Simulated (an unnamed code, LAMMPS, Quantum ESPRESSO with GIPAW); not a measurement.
# Melt-quench, DFT and GIPAW on a model aluminosilicate glass, part 3 of 3

LAMMPS, the unnamed code and Quantum ESPRESSO with GIPAW; PBE.

So far. Step 3 (Electric field gradients): ELF in the ac plane at fractional y = 0.556, with atoms of Si and Sr and O within 0.2 Å of it. It is the smooth field of the valence electrons, not physical close to the nuclei.

## 5. Magnetic response

Level of this step: DFT, PBE, plane-wave PAW (pslibrary 1.0.0 recipes), scalar-relativistic, GIPAW shieldings (Quantum ESPRESSO with GIPAW).

A weak, long-wave magnetic field induces currents, and the field that they make at each nucleus is its shielding.

nmr.in

```
&inputgipaw
  job = 'nmr'
  prefix = 'x'
  tmp_dir = './tmp/'
  restart_mode = 'from_scratch'
  verbosity = 'low'
  q_gipaw = 0.01
  spline_ps = .true.
  conv_threshold = 1.0d-12
  use_nmr_macroscopic_shape = .false.
  pawproj(1) = .true.
  pawproj(2) = .true.
  pawproj(3) = .true.
  pawproj(4) = .true.
/
```

The run is started by

```sh
$ mpirun -np 4 gipaw.x -in nmr.in > nmr.out
```

The log of the run:

```text
[banner, memory and clock lines left out]
[a note of our patched build left out]

     Parallelizing q-star over 1 images

     IMPORTANT: XC functional enforced from input :
     Exchange-correlation= PBE
                           (   1   4   3   4   0   0   0)
     Any further DFT definition will be discarded
     Please, verify this is what you really want

     Check: negative core charge=   -0.000003
[...]
projs nearly linearly dependent: l=0  n1,n2= 1, 2  s=  0.99266918
[...]
alpha_pv=     66.1084 eV

     spline_ps is .false., expect some extrapolation errors

     q-space interpolation up to    60.00 Rydberg

     GIPAW job: nmr
     NMR macroscopic correction: no
[...]
Computing the magnetic susceptibility     isolve=0    ethr=  0.1000E-11
     Starting from scratch
     k-point #    1 of     4      pool #  1
[...]
End of magnetic susceptibility calculation

     f-sum rule (1st term):
          -139.5932         -0.0023         -0.0020
            -0.0023       -139.5565         -0.0100
            -0.0017         -0.0098       -139.5718

     f-sum rule (2nd term):
            -2.8505          0.0001         -0.0009
             0.0004         -2.8938          0.0095
            -0.0016          0.0098         -2.8677

     f-sum rule (should be  -142.4800):
          -142.4437         -0.0022         -0.0029
            -0.0019       -142.4503         -0.0005
            -0.0033          0.0000       -142.4395

[... susceptibilities left out ...]
     Contributions to the NMR chemical shifts: -------------------------------

     Macroscopic shape contribution in ppm:                    0.00
             0.0000          0.0000          0.0000
             0.0000          0.0000          0.0000
             0.0000          0.0000          0.0000

     Core contribution in ppm:

     Atom  1  Si  pos: (  0.652157  0.700168  0.860975)  core sigma:         837.79
     Atom  2  Si  pos: (  0.658100  0.561396  0.405928)  core sigma:         837.79
     Atom  3  Si  pos: (  0.271704  0.067210  0.629681)  core sigma:         837.79
     Atom  4  Si  pos: (  0.700454  0.135399  0.534835)  core sigma:         837.79
     Atom  5  Al  pos: (  0.939355  0.456744  0.092642)  core sigma:         766.76
     Atom  6  Al  pos: (  0.325127  0.742445  0.097201)  core sigma:         766.76
     Atom  7  Al  pos: (  0.957204  0.070580  0.893644)  core sigma:         766.76
     Atom  8  Al  pos: (  0.047221  0.034007  0.334259)  core sigma:         766.76
     Atom  9  Sr  pos: (  0.394125  0.262842  0.119492)  core sigma:        3441.03
     Atom 10  Sr  pos: (  0.089638  0.557575  0.667377)  core sigma:        3441.03
     Atom 11  O   pos: (  0.201935  0.953565  0.158419)  core sigma:         271.07
     Atom 12  O   pos: (  0.669843  0.638277  0.628446)  core sigma:         271.07
     Atom 13  O   pos: (  0.506500  0.038168  0.630635)  core sigma:         271.07
     Atom 14  O   pos: (  0.431319  0.763731  0.914869)  core sigma:         271.07
     Atom 15  O   pos: (  0.823952  0.858995  0.894372)  core sigma:         271.07
[...]
Atom 26  O   pos: (  0.477640  0.642274  0.280731)  core sigma:         271.07

     Bare contribution in ppm:

     Atom  1  Si  pos: (  0.652157  0.700168  0.860975)  bare sigma:         -27.56
[...]
Atom  2  Si  pos: (  0.658100  0.561396  0.405928)  bare sigma:         -27.45
[...]
Atom  3  Si  pos: (  0.271704  0.067210  0.629681)  bare sigma:         -28.52
[...]
Atom  4  Si  pos: (  0.700454  0.135399  0.534835)  bare sigma:         -28.11
[...]
Atom  5  Al  pos: (  0.939355  0.456744  0.092642)  bare sigma:         -18.73
[...]
Atom  6  Al  pos: (  0.325127  0.742445  0.097201)  bare sigma:         -18.55
[...]
Atom  2  Si  pos: (  0.658100  0.561396  0.405928)  Total sigma:         425.04
[...]
Si      2    anisotropy:    -63.89    eta:    0.9641
[...]
Atom  3  Si  pos: (  0.271704  0.067210  0.629681)  Total sigma:         398.07
[...]
Si      3    anisotropy:    -30.72    eta:    0.8896
[...]
Atom  4  Si  pos: (  0.700454  0.135399  0.534835)  Total sigma:         411.40
[...]
Si      4    anisotropy:     66.25    eta:    0.8671
[...]
Atom  5  Al  pos: (  0.939355  0.456744  0.092642)  Total sigma:         481.96
[...]
Al      5    anisotropy:     18.80    eta:    0.2606
[...]
Atom  6  Al  pos: (  0.325127  0.742445  0.097201)  Total sigma:         490.66
[...]
Al      6    anisotropy:     47.28    eta:    0.3411
[...]
Atom  7  Al  pos: (  0.957204  0.070580  0.893644)  Total sigma:         499.53
[...]
Al      7    anisotropy:    -37.65    eta:    0.6603
[...]
Atom  8  Al  pos: (  0.047221  0.034007  0.334259)  Total sigma:         511.85
[...]
Al      8    anisotropy:     96.26    eta:    0.9136
[...]
Atom  9  Sr  pos: (  0.394125  0.262842  0.119492)  Total sigma:        2971.36
[...]
Sr      9    anisotropy:   -120.48    eta:    0.9869
[...]
Atom 10  Sr  pos: (  0.089638  0.557575  0.667377)  Total sigma:        3051.77
[...]
Sr     10    anisotropy:   -153.72    eta:    0.6174
[...]
Atom 11  O   pos: (  0.201935  0.953565  0.158419)  Total sigma:         169.31
[...]
O      11    anisotropy:     32.10    eta:    0.5545
[...]
Atom 12  O   pos: (  0.669843  0.638277  0.628446)  Total sigma:         194.10
[...]
O      12    anisotropy:     66.83    eta:    0.1393
[...]
Atom 13  O   pos: (  0.506500  0.038168  0.630635)  Total sigma:         189.32
[...]
O      13    anisotropy:     54.43    eta:    0.1917
[...]
Atom 14  O   pos: (  0.431319  0.763731  0.914869)  Total sigma:         200.58
[...]
O      14    anisotropy:     55.25    eta:    0.3399
[...]
Atom 15  O   pos: (  0.823952  0.858995  0.894372)  Total sigma:         205.47
[...]
O      15    anisotropy:     62.25    eta:    0.1816
[...]
Atom 16  O   pos: (  0.611152  0.323946  0.411453)  Total sigma:         154.93
[...]
O      16    anisotropy:    -27.52    eta:    0.8984
[...]
Atom 17  O   pos: (  0.166233  0.549370  0.029984)  Total sigma:         170.37
[...]
O      17    anisotropy:     33.52    eta:    0.7547
[...]
Atom 18  O   pos: (  0.882331  0.565492  0.321572)  Total sigma:         172.58
[...]
O      18    anisotropy:    -42.77    eta:    0.0670
[...]
Atom 19  O   pos: (  0.800827 -0.007035  0.378712)  Total sigma:         187.61
[...]
O      19    anisotropy:     34.50    eta:    0.4542
[...]
Atom 20  O   pos: (  0.701722  0.501036  0.982622)  Total sigma:         181.90
[...]
O      20    anisotropy:     31.83    eta:    0.4241
[...]
Atom 21  O   pos: (  0.844027  0.212704  0.705897)  Total sigma:         179.93
[...]
O      21    anisotropy:     43.77    eta:    0.0435
[...]
Atom 22  O   pos: (  0.204484  0.142211  0.845943)  Total sigma:         164.18
[...]
O      22    anisotropy:     52.64    eta:    0.5956
[...]
Atom 23  O   pos: (  0.972064  0.198636  0.091033)  Total sigma:         194.13
[...]
O      23    anisotropy:     24.74    eta:    0.5245
[...]
Atom 24  O   pos: (  0.197711  0.227732  0.461675)  Total sigma:         152.50
[...]
O      24    anisotropy:     27.91    eta:    0.9809
[...]
Atom 25  O   pos: (  0.132054  0.893571  0.550109)  Total sigma:         128.01
[...]
O      25    anisotropy:     99.46    eta:    0.3701
[...]
Atom 26  O   pos: (  0.477640  0.642274  0.280731)  Total sigma:         203.15
[...]
O      26    anisotropy:     47.83    eta:    0.2302
[...]
```

This build of gipaw.x prints that it isn't audited and that its numbers are no references by themselves.

The f-sum rule, a check on cutoff and mesh, is missed by at most 0.040 electrons on its diagonal, or 0.002 an atom.

## 6. Sites, surroundings and shifts

To read the numbers as a spectroscopist would, each atom is sorted by its first and second neighbours.

Shifts follow from reference lines fitted to measured solids with this functional and these files. 29Si: δ = (307.6 − σ) / 1.246, zero at TMS, fitted to 11 measured sites in Al2Si2O5(OH)4, Al2SiO5, BaSiO3, Li2Si2O5, LiAlSi2O6, Mg3Si4O10(OH)2, Na2Si2O5, SiO2 and SrLi2SiO4 and others, with a scatter of 1.4 ppm (standard error over the points kept); 27Al: δ = (560.1 − σ) / 0.902, zero at aqueous Al3+, fitted to 7 measured sites in Al2O3, Al2PO4(OH)3, Al2SiO5, AlOOH, AlPO4 and Na2Al2B2O7, with a scatter of 4.0 ppm (standard error over the points kept). Those crystals were relaxed in atoms and cell by the unnamed code on the PAW set used for this model (soft_1). The σ that goes into the lines is σ_iso plus the shape term of a spherical sample, 8.3 ppm here. The silicon line rests on four-coordinate oxides alone. Of the shifts, some of 27Al (fitted from 12.6 to 70.3 ppm) lie beyond the fitted range, where the error can exceed the scatter.

The shieldings hold no macroscopic shape term. Neighbours count within bond cut-offs, each next neighbour once, also across a shared edge; Qn counts bridges to any network cation, and angles are those at anions between two network cations; modifiers count anions within a fixed reach (Li 2.6, Na and Ca 3.0, Sr 3.2, Ba 3.4, K 3.45 Å to O), and bonds to H stay out of an anion's mean; (×n) marks like atoms. Qn is a tetrahedron with n bridging anions; a number in brackets is a coordination number. C_Q is for 27Al, 17O and 87Sr.

| atom | surroundings | further | mean bond (Å) | bridge angle (°) | σ_iso (ppm) | span (ppm) | δ_iso (ppm) | C_Q (MHz) | η_Q |
| --- | --- | --- | --- | --- | --- | --- | --- | --- | --- |
| Si1 | Q4 | next 3 Al, 1 Si | 1.638 | 147 | 418.6 | 67.1 | -95.7 | - | - |
| Si2 | Q4 | next 2 Al, 2 Si | 1.637 | 148 | 425.0 | 84.4 | -100.9 | - | - |
| Si3 | Q4 | next 2 Al, 1 Si (a shared edge) | 1.643 | 110 | 398.1 | 39.8 | -79.3 | - | - |
| Si4 | Q4 | next 2 Al, 2 Si | 1.634 | 131 | 411.4 | 85.4 | -90.0 | - | - |
| Al5 | Al[4] | next 3 Al, 2 Si (an anion bridges three) | 1.775 | 127 | 482.0 | 20.4 | 77.3 | -5.73 | 0.36 |
| Al6 | Al[4] | next 2 Al, 2 Si | 1.768 | 143 | 490.7 | 52.7 | 67.7 | -7.28 | 0.27 |
| Al7 | Al[4] | next 2 Al, 3 Si (an anion bridges three) | 1.792 | 134 | 499.5 | 45.9 | 57.9 | 8.14 | 0.58 |
| Al8 | Al[5] | next 3 Al, 2 Si (an anion bridges three) (a shared edge) | 1.890 | 112 | 511.8 | 125.6 | 44.2 | -14.44 | 0.27 |
| Sr9 | Sr[8] | - | 2.729 | - | 2971 | 160 | - | -67.5 | 0.83 |
| Sr10 | Sr[6] | - | 2.731 | - | 3052 | 185 | - | 66.9 | 0.52 |
| O11 | bridging Al-O-Al | near 1 Sr | 1.761 | 142 | 169.3 | 38.0 | - | -2.75 | 0.60 |
| O12 | bridging Si-O-Si | near 1 Sr | 1.641 | 172 | 194.1 | 69.9 | - | -6.40 | 0.28 |
| O13 | bridging Si-O-Si | - | 1.630 | 139 | 189.3 | 57.9 | - | -5.70 | 0.16 |
| O14 | bridging Al-O-Si | - | 1.700 | 132 | 200.6 | 61.5 | - | -4.16 | 0.48 |
| O15 | bridging Al-O-Si | - | 1.689 | 158 | 205.5 | 66.0 | - | -5.07 | 0.24 |
| O16 | bridging Si-O-Si | near 1 Sr | 1.667 | 135 | 154.9 | 35.8 | - | -4.99 | 0.60 |
| O17 | bridging Al-O-Al | near 2 Sr | 1.774 | 131 | 170.4 | 42.0 | - | -1.76 | 0.76 |
| O18 | bridging Al-O-Si | near 1 Sr | 1.718 | 121 | 172.6 | 43.7 | - | -4.10 | 0.60 |
| O19 | bridging Al-O-Si | - | 1.694 | 123 | 187.6 | 39.7 | - | -4.20 | 0.77 |
| O20 | bridging Al-O-Si | near 1 Sr | 1.699 | 128 | 181.9 | 36.3 | - | -3.82 | 0.82 |
| O21 | bridging Al-O-Si | near 1 Sr | 1.712 | 127 | 179.9 | 44.4 | - | -3.96 | 0.82 |
| O22 | bridging Al-O-Si | near 1 Sr | 1.732 | 118 | 164.2 | 63.1 | - | -3.45 | 0.97 |
| O23 | O on 3 (AlAlAl) | near 1 Sr | 1.857 | - | 194.1 | 29.1 | - | 3.02 | 0.20 |
| O24 | bridging Al-O-Si | near 2 Sr | 1.790 | 91 | 152.5 | 37.0 | - | -2.60 | 0.98 |
| O25 | bridging Al-O-Si | near 1 Sr | 1.811 | 89 | 128.0 | 111.7 | - | 2.94 | 0.74 |
| O26 | bridging Al-O-Si | near 1 Sr | 1.695 | 165 | 203.1 | 51.5 | - | -4.97 | 0.04 |

Gathered by surroundings (P_Q = |C_Q| (1 + η²/3)^½):

| nucleus | surroundings | atoms | scale | mean (ppm) | range (ppm) | mean P_Q (MHz) |
| --- | --- | --- | --- | --- | --- | --- |
| 29Si | Q4 | 4 | δ_iso | -91.5 | -100.9 to -79.3 | - |
| 27Al | Al[4] | 3 | δ_iso | 67.6 | 57.9 to 77.3 | 7.27 |
| 27Al | Al[5] | 1 | δ_iso | 44.2 | - | 14.62 |
| 17O | bridging Al-O-Al | 2 | σ_iso | 169.8 | 169.3 to 170.4 | 2.42 |
| 17O | bridging Al-O-Si | 10 | σ_iso | 177.6 | 128.0 to 205.5 | 4.21 |
| 17O | bridging Si-O-Si | 3 | σ_iso | 179.4 | 154.9 to 194.1 | 5.83 |
| 17O | O on 3 (AlAlAl) | 1 | σ_iso | 194.1 | - | 3.04 |
| 87Sr | Sr[8] | 1 | σ_iso | 2971 | - | 74.79 |
| 87Sr | Sr[6] | 1 | σ_iso | 3052 | - | 69.83 |

Simulated spectrum: 29Si MAS at 25 kHz, 14.1 T (119.4 MHz), lines broadened by 4 ppm; rigid lattice, with dipolar and J couplings left out.

δ (ppm), intensity and a bar:
```
    -62.4       0.00 
    -64.0       0.00 
    -65.6       0.00 
    -67.2       0.01 
    -68.8       0.01 
    -70.3       0.01 
    -71.9       0.02 
    -73.5       0.03 #
    -75.1       0.08 ##
    -76.7       0.31 #########
    -78.3       0.79 ########################
    -79.3       0.95 ############################
    -79.9       0.89 ###########################
    -81.4       0.44 #############
    -83.0       0.13 ####
    -84.6       0.07 ##
    -86.2       0.14 ####
    -87.8       0.44 #############
    -89.4       0.91 ###########################
    -90.0       0.97 #############################
    -91.0       0.84 #########################
    -92.5       0.51 ###############
    -94.1       0.70 #####################
    -95.7       1.00 ##############################
    -97.3       0.74 ######################
    -98.9       0.66 ####################
   -100.5       0.95 #############################
   -100.9       0.98 #############################
   -102.1       0.76 #######################
   -103.6       0.29 #########
   -105.2       0.08 ##
   -106.8       0.03 #
   -108.4       0.02 #
   -110.0       0.02 
   -111.6       0.01 
   -113.2       0.01 
   -114.8       0.01 
   -116.3       0.00 
   -117.8       0.00
```

Well-separated maxima, weaker and overlapping ones left out (ppm: height): -79.3: 0.95, -90.0: 0.97, -95.7: 1.00, -100.9: 0.98.

Simulated spectrum: 27Al fast MAS, 18.8 T (208.7 MHz), central transition to second order, lines broadened by 6 ppm; rigid lattice, with dipolar and J couplings and satellite transitions left out.

(δ (ppm), intensity): (104.9, 0.00), (100.3, 0.00), (95.6, 0.01), (91.0, 0.01), (86.4, 0.02), (81.7, 0.06), (77.1, 0.49), (72.9, 1.00), (72.5, 1.00), (67.9, 0.63), (63.2, 0.75), (58.6, 0.80), (57.5, 0.81), (54.0, 0.71), (49.4, 0.67), (44.7, 0.55), (40.1, 0.32), (35.5, 0.25), (30.9, 0.24), (26.2, 0.25), (21.6, 0.20), (17.0, 0.18), (12.4, 0.17), (7.7, 0.19), (3.5, 0.23), (3.1, 0.23), (-1.5, 0.16), (-6.1, 0.09), (-10.8, 0.04), (-15.4, 0.03), (-20.0, 0.03), (-24.7, 0.02), (-29.3, 0.01), (-33.9, 0.00), (-38.5, 0.00), (-43.2, 0.00), (-47.8, 0.00), (-52.4, 0.00), (-56.7, 0.00)

Well-separated maxima, weaker and overlapping ones left out (ppm: height): 72.9: 1.00, 57.5: 0.81, 3.5: 0.23.

## 7. What came out

- non-bridging anions per network cation: 0.00
- 29Si in Q4: 4 atoms, mean δ_iso -91.5 ppm
- 27Al, Al with 4 neighbours: 3 atoms, mean δ_iso 67.6 ppm, mean P_Q 7.27 MHz
- 27Al, Al with 5 neighbours: 1 atom, mean δ_iso 44.2 ppm, mean P_Q 14.62 MHz
- 17O, bridging Al-O-Al: 2 atoms, mean σ_iso 169.8 ppm, mean P_Q 2.42 MHz
- 17O, bridging Al-O-Si: 10 atoms, mean σ_iso 177.6 ppm, mean P_Q 4.21 MHz
- 17O, bridging Si-O-Si: 3 atoms, mean σ_iso 179.4 ppm, mean P_Q 5.83 MHz
- 17O, O on 3 (AlAlAl): 1 atom, mean σ_iso 194.1 ppm, mean P_Q 3.04 MHz
- 87Sr, Sr with 8 neighbours: 1 atom, mean σ_iso 2971 ppm, mean P_Q 74.79 MHz
- 87Sr, Sr with 6 neighbours: 1 atom, mean σ_iso 3052 ppm, mean P_Q 69.83 MHz

What this shows: The 26 atoms fall into 9 classes of surroundings; 29Si covers δ_iso -100.9 to -79.3 ppm over Q4. Higher coordination shields Al: the mean shift drops by 23 ppm for each further neighbour, judged on single atoms in some classes. Al-O-Si bridges have a mean P_Q of 4.2 MHz and Si-O-Si bridges 5.8 MHz, the drop that parts them in ¹⁷O MQMAS. Over the 10 sites of class bridging Al-O-Si, σ_iso rises with the mean bridging angle, by 0.92 ppm for each degree (correlation +0.91). The cell grew by 0.6 % in volume. The shares of structural units belong to this one small cell, cooled at 20 K/ps, and are not those of a real glass; strain and the lack of motion tend to raise C_Q of tetrahedral and modifier sites. In tests on four oxide crystals this set-up gave field gradients 4 to 9 % above those of a second PAW code at oxygen, and 6 % below at Al in corundum. Semilocal functionals place the empty d states of Sr too low, which deshields neighbouring O and F too much. The k mesh (2×2×2, shifted) is coarse and was not converged for this cell.

[Banner, clock, file and message-heading lines were taken out of the pw.x and gipaw.x logs.]

[Logs are printed without paths, hosts, clocks, repeated set-up lines and the standing remarks that a program may print on its own settings, such as how far it seeks lower states.]

[Hosts, paths, dates, database ids (printed as entryN), source tags and the programs' standing remarks are cut or masked in the printed files.]

[Where a shifted k mesh is named, it is that of the shielding runs; field gradients and relaxations by the unnamed code can have run on the unshifted mesh.]

[This study's Quantum ESPRESSO runs used a patched development version (8.0dev).]
